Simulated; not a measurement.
# Simulated STM of honeycomb SnS, 3 layers, AB

Aim: Tersoff-Hamann images and vacuum spectra of honeycomb SnS, 3 layers, AB.

Main program and level: unnamed code; plane-wave DFT, PBE-D3(BJ), built-in PAW, in the first sound run; inputs show where later runs differ.

This is a report of a sequence of runs, with most program output left out.

## Step 1: Starting point

The cell holds 6 atoms: 3 S and 3 Sn. Its edges and angles: a = 3.750 Å, b = 3.750 Å, c = 51.780 Å, α = 90.0°, β = 90.0°, γ = 120.0°. Vacuum lies along c.

## Step 2: Relaxing the slab

The starting cell is a guess, so the in-plane lattice and the atoms are relaxed first, with the slab cut off from its images along the normal.

File input.yaml:

```yaml
crystal:
  lattice:
    - [3.75, 0.0, 0.0]
    - [-1.875, 3.2475952642, 0.0]
    - [0.0, 0.0, 51.7800000017]
  atoms:
    - { symbol: S, position: [0.6666666667, 0.3333333333, 0.3997682503] }
    - { symbol: Sn, position: [0.3333333333, 0.6666666667, 0.4279644651] }
    - { symbol: S, position: [0.0, 0.0, 0.4859018926] }
    - { symbol: Sn, position: [0.6666666667, 0.3333333333, 0.5140981074] }
    - { symbol: S, position: [0.6666666667, 0.3333333333, 0.5720355349] }
    - { symbol: Sn, position: [0.3333333333, 0.6666666667, 0.6002317497] }
  periodic: [true, true, false]
kpoints:
  mp_grid: { grid: [9, 9, 1] }
hamiltonian:
  xc: pbe
  dispersion: d3bj
scf:
  occupations: { method: fermi_dirac, width: 0.05 }
  convergence: { dr2_threshold: 1.0e-09 }
relax:
  f_tol: 0.015
  max_steps: 90
  cell: {}
output:
  write_potential: true
  write_density: true
  volumetric_format: npy
```

Launch:

```
$ dft run input.yaml --threads 4 --pin off --max-ram 6144MiB --backend cpu --events-out ev --progress --plain --runs-dir out
```

Wall time 2.1 min (4 threads of Intel Xeon Platinum 8259CL at 2.50GHz (Skylake/Cascade Lake), shared host); peak memory 1.1 GiB.

Step by step:

```tsv
step	energy less that of the first step (eV)	largest force component (eV/Å)	volume (Å³)
1	0.0000	0.4837	630.60
2	-0.1329	0.3555	631.42
3	-0.1584	0.2306	632.42
4	-0.1663	0.0406	632.24
5	-0.1674	0.0273	632.39
6	-0.1680	0.0144	632.31
7	-0.1681	0.0097	631.97
8	-0.1684	0.0079	630.80
9	-0.1686	0.0141	629.36
10	-0.1687	0.0364	627.51
11	-0.1688	0.0125	627.50
12*	-0.1686	0.0124	627.50
```

Relaxation steps marked * repeat the geometry before them on a plane-wave basis chosen anew for their cell, so energy and pressure can jump there. Relaxation step 10 was tried and not accepted.

Forces are held to the 6 operations that the run works with; a distortion that breaks them can't arise in this run.

```tsv
cell as run	before	after	change
a (Å)	3.750	3.741	-0.2 %
b (Å)	3.750	3.741	-0.2 %
```

The atoms that moved most (Å, along periodic axes as changes of fractional coordinates times the final cell, across vacuum about the mean position):

```tsv
atom	dx	dy	dz	length
Sn6	0.000	0.000	0.485	0.485
S5	0.000	0.000	0.473	0.473
S3	0.000	0.000	-0.262	0.262
Sn4	0.000	0.000	-0.248	0.248
Sn2	0.000	0.000	-0.226	0.226
S1	0.000	0.000	-0.222	0.222
```

The relaxed structure:

```cif
data_structure
_symmetry_space_group_name_H-M 'P 1'
_symmetry_Int_Tables_number 1
_cell_length_a 3.7408
_cell_length_b 3.7408
_cell_length_c 51.7800
_cell_angle_alpha 90.000
_cell_angle_beta 90.000
_cell_angle_gamma 120.000
_cell_volume 627.50
loop_
_atom_site_label
_atom_site_type_symbol
_atom_site_fract_x
_atom_site_fract_y
_atom_site_fract_z
_atom_site_occupancy
S1 S 0.66667 0.33333 0.39548 1
Sn2 Sn 0.33333 0.66667 0.42359 1
S3 S 0.00000 0.00000 0.48084 1
Sn4 Sn 0.66667 0.33333 0.50931 1
S5 S 0.66667 0.33333 0.58118 1
Sn6 Sn 0.33333 0.66667 0.60960 1
```

Numbers from this step:

* energy at zero smearing: -20782.1899 eV

The lattice constant a goes from 3.750 to 3.741 Å.

## Step 3: Images and spectra

This step: plane-wave DFT, PBE-D3(BJ), built-in PAW; Tersoff-Hamann images.

In the Tersoff-Hamann model the current follows the density of the states between the Fermi level and the bias, at the tip's place. That density is a faint tail, so the mesh is dense, empty bands are added and converged tightly, and narrow windows give the spectrum.

The cell differs from the one that the last finished run ended in (c 51.780 → 28.087 Å).

File input.yaml:

```yaml
crystal:
  lattice:
    - [3.7407613627, 0.0, 0.0]
    - [-1.8703806813, 3.2395943696, 0.0]
    - [0.0, 0.0, 28.0866875442]
  atoms:
    - { symbol: S, position: [0.6666666667, 0.3333333333, 0.3026344772] }
    - { symbol: Sn, position: [0.3333333333, 0.6666666667, 0.3544546168] }
    - { symbol: S, position: [0.0, 0.0, 0.4599891224] }
    - { symbol: Sn, position: [0.6666666667, 0.3333333333, 0.5124825287] }
    - { symbol: S, position: [0.6666666667, 0.3333333333, 0.6449734544] }
    - { symbol: Sn, position: [0.3333333333, 0.6666666667, 0.6973655228] }
kpoints:
  mp_grid: { grid: [18, 18, 1] }
hamiltonian:
  xc: pbe
  dispersion: d3bj
scf:
  occupations: { method: fermi_dirac, width: 0.05 }
  convergence: { dr2_threshold: 1.0e-09 }
  n_extra_bands: 13
efield:
  axis: 3
  dipole_correction: true
  ramp_position: 0.97
  ramp_width: 0.06
output:
  band_densities:
    - { e_range: [-1.0, 0] }
    - { e_range: [-1.5, 0] }
    - { e_range: [-2.5, 0] }
    - { e_range: [0, 1.0] }
    - { e_range: [0, 1.5] }
    - { e_range: [0, 2.5] }
    - { e_range: [-3.0, -2.8] }
    - { e_range: [-2.8, -2.6] }
    - { e_range: [-2.6, -2.4] }
    - { e_range: [-2.4, -2.2] }
    - { e_range: [-2.2, -2.0] }
    - { e_range: [-2.0, -1.8] }
    - { e_range: [-1.8, -1.6] }
    - { e_range: [-1.6, -1.4] }
    - { e_range: [-1.4, -1.2] }
    - { e_range: [-1.2, -1.0] }
    - { e_range: [-1.0, -0.8] }
    - { e_range: [-0.8, -0.6] }
    - { e_range: [-0.6, -0.4] }
    - { e_range: [-0.4, -0.2] }
    - { e_range: [-0.2, 0.0] }
    - { e_range: [0.0, 0.2] }
    - { e_range: [0.2, 0.4] }
    - { e_range: [0.4, 0.6] }
    - { e_range: [0.6, 0.8] }
    - { e_range: [0.8, 1.0] }
    - { e_range: [1.0, 1.2] }
    - { e_range: [1.2, 1.4] }
    - { e_range: [1.4, 1.6] }
    - { e_range: [1.6, 1.8] }
    - { e_range: [1.8, 2.0] }
    - { e_range: [2.0, 2.2] }
    - { e_range: [2.2, 2.4] }
    - { e_range: [2.4, 2.6] }
    - { e_range: [2.6, 2.8] }
    - { e_range: [2.8, 3.0] }
  band_residual_tolerance: 0.0001
  dos: { projected: true, e_range: [-5, 4] }
  write_potential: true
  write_density: true
  volumetric_format: npy
```

Wall time 23 s (4 threads); peak memory 1.1 GiB; 86 s of CPU time.

Numbers from this step:

```
energy at zero smearing        : -20782.1917 eV
dipole along the normal        : 0.1791 e·Å
decay constant at -1 V         : 0.9160 Å⁻¹
decay constant at -1.5 V       : 0.9176 Å⁻¹
decay constant at -2.5 V       : 1.193 Å⁻¹
decay constant at +1 V         : 0.8897 Å⁻¹
decay constant at +1.5 V       : 0.7851 Å⁻¹
step between the vacuum levels : -2.675 eV
```

Tip height over the top atom over a1 and a2. Constant current at the density 4.098e-04 e/Å^3, sample bias +1.5 V.

Values in Å, 12 rows by 16 columns, each cell a mean:
```
4.05 4.04 4.03 4.02 4.00 3.99 3.98 3.97 3.98 3.98 4.00 4.01 4.02 4.04 4.04 4.05
4.04 4.03 4.01 4.00 3.98 3.97 3.96 3.96 3.97 3.98 3.99 4.01 4.02 4.03 4.04 4.04
4.02 4.01 3.99 3.98 3.96 3.95 3.95 3.95 3.96 3.98 3.99 4.01 4.02 4.03 4.03 4.03
4.00 3.99 3.98 3.96 3.95 3.94 3.94 3.95 3.96 3.98 4.00 4.01 4.02 4.02 4.02 4.01
3.99 3.98 3.96 3.95 3.94 3.94 3.95 3.96 3.97 3.98 4.00 4.00 4.01 4.01 4.01 4.00
3.98 3.97 3.96 3.96 3.95 3.96 3.96 3.97 3.98 3.99 4.00 4.00 4.00 4.00 4.00 3.99
3.98 3.98 3.98 3.97 3.97 3.98 3.98 3.99 3.99 3.99 4.00 4.00 4.00 4.00 3.99 3.99
4.00 4.00 4.00 4.00 4.00 4.00 4.00 4.00 4.00 4.00 4.00 4.00 4.00 4.00 4.00 4.00
4.01 4.02 4.02 4.02 4.01 4.01 4.01 4.00 4.00 4.00 4.00 4.00 4.00 4.00 4.01 4.01
4.03 4.03 4.03 4.03 4.02 4.02 4.01 4.00 4.00 4.00 4.00 4.00 4.01 4.01 4.02 4.03
4.04 4.04 4.04 4.03 4.03 4.02 4.01 4.00 3.99 3.99 4.00 4.00 4.01 4.02 4.03 4.04
4.05 4.05 4.04 4.03 4.02 4.01 4.00 3.99 3.98 3.99 4.00 4.01 4.02 4.03 4.04 4.05
```
Columns: a1 from 0 to 0.963; rows upwards: a2 from 0 to 0.963.

Tip height over the top atom over a1 and a2. Constant current at the density 2.469e-03 e/Å^3, sample bias +1 V.

Ten even steps from '0' (1.71 Å) to '9' (2.71 Å):
```
999999888776666677888999999
999998887766666677888999999
999988877665556677888999999
999888776555555677888999999
998887765444445677888999999
988877654333345677888999999
888776543212345677888899998
887765432002345677888888888
877654320002345677888888888
776654310013456677888888888
766554322234556677788888877
766554333345566777777777777
666554444455666777777777777
666655555566667777777777777
766666666666777777777777777
777777777777777777777777777
777777777777777777777777777
888888888887777777777777778
888888888888777777777777888
888888888888777777777778888
999999988888777777777788888
999999998888777777777888899
999999998888777777778888999
999999998888777777788889999
999999998887777777788899999
999999988887777777888899999
999999988877766777888999999
```
Columns: a1 from 0 to 0.963; rows upwards: a2 from 0 to 0.963.

Tip height over the top atom over a1 and a2. Constant current at the density 3.484e-06 e/Å^3, sample bias -1 V.

Ten even steps from '0' (3.975 Å) to '9' (4.029 Å):
```
333334445555666555544433333
333444556666776666554443333
334445566777777766554443333
334456677888888776654433333
344566778889888776654433333
445567889999998876554433333
445677899999998776544332233
456678999999998766543322233
456788999999988765433222233
456788999999887654432222234
456789999999876544322112234
467788999988776443211111234
567788999887765432111111234
566788888876654321100011234
456777877765443211000011234
456677776654432110000011234
456666666544321100000011234
455566555443211000000011234
445555544332110000000011233
444444443322110000000112233
444444433221110000001112233
334433332221111111111122233
333333322222111111112222233
333333322222222222222222333
333333333333333333333333333
333333333344444444433333333
333333444444455444444433333
```
Columns: a1 from 0 to 0.963; rows upwards: a2 from 0 to 0.963.

Tip height over the top atom over a1 and a2. Constant current at the density 3.900e-05 e/Å^3, sample bias -2.5 V.

Ten even steps from '_' (3.91 Å) to '@' (4.10 Å):
```
..::::::----====++++++**********++++++====----::::::..
::::::----====++++******####******++++====----::::::..
::::----==++++****##############****++++==----::::::::
::----==++++**####%%%%%%%%%%%%####**++++==----::::::::
::--==++++**####%%%%%%@@%%%%%%####**++++==--::::::::::
--====++**####%%%%@@@@@@@@%%%%####**++====--::::::::::
--==++**####%%@@@@@@@@@@@@@@%%####**++==----::::::::--
==++++**##%%%%@@@@@@@@@@@@%%%%##**++++==--::::::::::--
==++**##%%%%@@@@@@@@@@@@@@%%%%##**++==----::::::::----
==++**##%%%%@@@@@@@@@@@@%%%%##**++==----::::..::::----
++****##%%@@@@@@@@@@@@@@%%##****++==--::::....::::--==
++**####%%%%@@@@@@@@%%%%####**++==--::::......::::--==
++**####%%%%%%@@%%%%%%####**++==--::............::--==
++****##%%%%%%%%%%%%##****++==--::....______....::--==
++****##############****++==--::....________....::--==
++++****########****++++==--::....__________....::--==
==++++**********++++====--::....____________....::--==
==++++++++++++++++==----::....______________....::----
======++++++======----::::..________________..::::----
--============------::::....______________....::::----
----------------::::::......____________......::::::--
::--------::::::::::..........................::::::::
::::::::::::::::::::::::::............::::::::::::::::
::::::::::::::::::::::::::::::::::::::::::::::::::::::
::::::::::::::::::------------------------::::::::::::
......::::::::--------==============--------::::::::..
....::::::::----======++++++++++++======----::::::::..
```
Columns: a1 from 0 to 0.963; rows upwards: a2 from 0 to 0.963.

Density over a1 and a2. Constant height 4 Å over the top atom, sample bias -2.5 V.

Values in units of 1e-5 e/Å³, 12 rows by 16 columns, each cell a mean:
```
3.5 3.6 3.7 3.8 4.0 4.2 4.3 4.3 4.3 4.2 4.1 3.9 3.8 3.6 3.5 3.5
3.6 3.7 3.9 4.2 4.4 4.5 4.7 4.7 4.6 4.4 4.2 4.0 3.8 3.6 3.5 3.5
3.7 4.0 4.2 4.5 4.7 4.9 4.9 4.9 4.7 4.5 4.2 4.0 3.7 3.6 3.5 3.6
3.9 4.2 4.5 4.8 5.0 5.0 5.0 4.9 4.7 4.4 4.1 3.8 3.6 3.5 3.6 3.7
4.0 4.3 4.6 4.9 5.0 5.0 4.9 4.7 4.4 4.1 3.8 3.6 3.5 3.5 3.6 3.8
4.1 4.4 4.6 4.8 4.8 4.8 4.6 4.4 4.1 3.8 3.6 3.4 3.4 3.4 3.6 3.8
4.1 4.3 4.5 4.5 4.5 4.4 4.2 4.0 3.7 3.5 3.4 3.3 3.3 3.4 3.6 3.8
4.0 4.1 4.2 4.2 4.2 4.0 3.8 3.6 3.5 3.3 3.2 3.2 3.3 3.4 3.6 3.8
3.8 3.9 3.9 3.9 3.8 3.7 3.6 3.4 3.3 3.3 3.2 3.3 3.3 3.4 3.6 3.7
3.6 3.7 3.7 3.6 3.6 3.5 3.5 3.4 3.4 3.4 3.4 3.4 3.4 3.5 3.5 3.6
3.5 3.5 3.5 3.5 3.6 3.6 3.6 3.6 3.6 3.6 3.6 3.6 3.6 3.5 3.5 3.5
3.5 3.5 3.5 3.6 3.7 3.8 3.9 3.9 3.9 3.9 3.9 3.8 3.7 3.6 3.5 3.5
```
Columns: a1 from 0 to 0.963; rows upwards: a2 from 0 to 0.963.

Local density of states 4 A over the top atom against energy, zero at the Fermi level of the run, which the smearing sets inside the gap; values in e/(Å³ eV):

```tsv
energy (eV)	mean over the cell	over Sn (atom 6)	over S (atom 5)
-2.90	9.1e-6	1.7e-5	4.4e-6
-2.70	8.1e-5	1.2e-4	5.9e-5
-2.50	1.3e-4	1.9e-4	9.7e-5
-2.30	5.4e-6	7.5e-6	3.9e-6
-2.10	2.2e-6	3.4e-6	1.1e-6
-1.90	1.0e-5	1.3e-5	8.5e-6
-1.70	3.4e-5	4.2e-5	2.9e-5
-1.50	3.0e-5	3.8e-5	2.4e-5
-1.30	1.2e-8	1.3e-8	1.1e-8
-1.10	1.8e-8	2.4e-8	1.4e-8
-0.90	7.4e-7	7.4e-8	9.7e-7
-0.70	2.4e-7	3.5e-8	3.0e-7
-0.50	6.9e-8	1.2e-7	3.2e-8
-0.30	6.3e-6	6.9e-6	5.9e-6
-0.10	1.0e-5	1.1e-5	9.5e-6
0.10	4.3e-5	1.1e-5	4.8e-5
0.30	9.2e-5	3.2e-5	9.9e-5
0.50	1.5e-4	8.9e-5	1.4e-4
0.70	1.9e-4	1.8e-4	1.8e-4
0.90	3.9e-4	3.6e-4	3.8e-4
1.10	5.1e-4	5.0e-4	5.1e-4
1.30	6.8e-4	7.0e-4	6.7e-4
1.50	6.9e-6	6.5e-6	6.1e-6
1.70	4.6e-5	4.4e-5	5.0e-5
1.90	2.9e-4	2.7e-4	4.2e-4
2.10	4.1e-4	5.3e-4	5.2e-4
2.30	0.00118	0.00151	0.00128
2.50	0.00371	0.00427	0.00366
2.70	5.4e-4	7.3e-4	4.8e-4
2.90	0.00120	0.00166	0.00101
```

States from 0 to 1.5 eV. Planar mean of the window's density against height over the top atom:

```tsv
height over the top atom (Å)	planar mean of the window's density (e/Å³)
1.50	0.0176
1.75	0.0123
2.00	0.00855
2.25	0.00588
2.50	0.00405
2.75	0.00278
3.00	0.00191
3.25	0.00131
3.50	8.9e-4
3.75	6.1e-4
4.00	4.1e-4
4.25	2.8e-4
4.50	1.9e-4
4.75	1.2e-4
5.00	8.3e-5
5.25	5.5e-5
5.50	3.7e-5
5.75	2.4e-5
6.00	1.6e-5
6.25	1.1e-5
6.50	7.0e-6
6.75	4.6e-6
7.00	3.0e-6
```

Projected DOS per atom over height of the atomic layer and energy from the Fermi level. Layers: S Sn S Sn S Sn from below.

Ten even steps from '0' (0.00 states/eV) to '9' (2.08 states/eV), each cell a mean:
```
132900
131628
142527
130227
351326
001301
001202
002413
000136
000012
320000
440000
220000
404310
514400
614144
725166
836130
215151
115151
007362
001184
```
Columns: height of the atomic layer (Å) from 8.5 to 19.6 (not evenly spaced); rows upwards: energy from the Fermi level (eV) from -4.97 to 3.92.

Band density in the ca plane at fractional y = 0.333, with atoms of S and Sn within 0.2 Å of it.

Ten even steps from '0' (0.00 Å⁻³) to '9' (0.21 Å⁻³), each cell a mean:
```
00000000000000000122221000000000000000000000
00000000000000000255454100000000000000000000
00000000000000001497178300000000000000000000
00000000000000001497178300000000000000000000
00000000000000001366454100000000000000000000
00000000000000000122221000000000000000000000
00000000000000000001100001110000000000000000
00000000000000000000000012210000000000000000
00000000000000000000000012210000000000000000
00000000000000000000000001110000000000000000
```
Columns run along c (16.0 Å, from fractional 0.04 to 0.61 of the cell), rows up along a (3.7 Å). Atoms in or near the plane, at fractional coordinates: S at (0.30, 0.67), Sn at (0.51, 0.67).

Band density in the ca plane at fractional y = 0.333, with atoms of S and Sn within 0.2 Å of it.

Ten even steps from '0' (0.00 Å⁻³) to '9' (0.22 Å⁻³), each cell a mean:
```
00000000000000000123432000000000000000000000
00000000000000000267775100000000000000000000
00000000000000001498288300000000000000000000
00000000000000001498288300000000000000000000
00000000000000001367675200000000000000000000
00000000000000000124442000000000000000000000
00000000000000000011110011110000000000000000
00000000000000000000000012210000000000000000
00000000000000000000000012210000000000000000
00000000000000000001110011210000000000000000
```
Columns run along c (16.0 Å, from fractional 0.04 to 0.61 of the cell), rows up along a (3.7 Å). Atoms in or near the plane, at fractional coordinates: S at (0.30, 0.67), Sn at (0.51, 0.67).

Band density in the ca plane at fractional y = 0.333, with atoms of S and Sn within 0.2 Å of it.

Ten even steps from '0' (-0.02 Å⁻³) to '9' (0.36 Å⁻³), each cell a mean:
```
00000000000000001135653211111011111112321100
00000000000000001369996210000000110112432101
00000000000000001487487310000000000100342111
00000000000000001487387310000000000100342111
00000000000000001369996210000000110112432111
00000000000000001135663211110011111112321100
00000000000000000112222111111111111111111000
00000000000000000011111112211111221100110000
00000000000000000001111112211112221100110000
00000000000000000112221112211111111111111000
```
Columns run along c (16.0 Å, from fractional 0.04 to 0.61 of the cell), rows up along a (3.7 Å). Atoms in or near the plane, at fractional coordinates: S at (0.30, 0.67), Sn at (0.51, 0.67).

Over the biases and setpoints the corrugation runs from 0.054 to 1.00 Å.

(Continued in part 2 of 2.)

[Logs are printed without paths, hosts, clocks, repeated set-up lines and the standing remarks that a program may print on its own settings, such as how far it seeks lower states.]

[Hosts, paths, dates, database ids (printed as entryN), source tags and the programs' standing remarks are cut or masked in the printed files.]
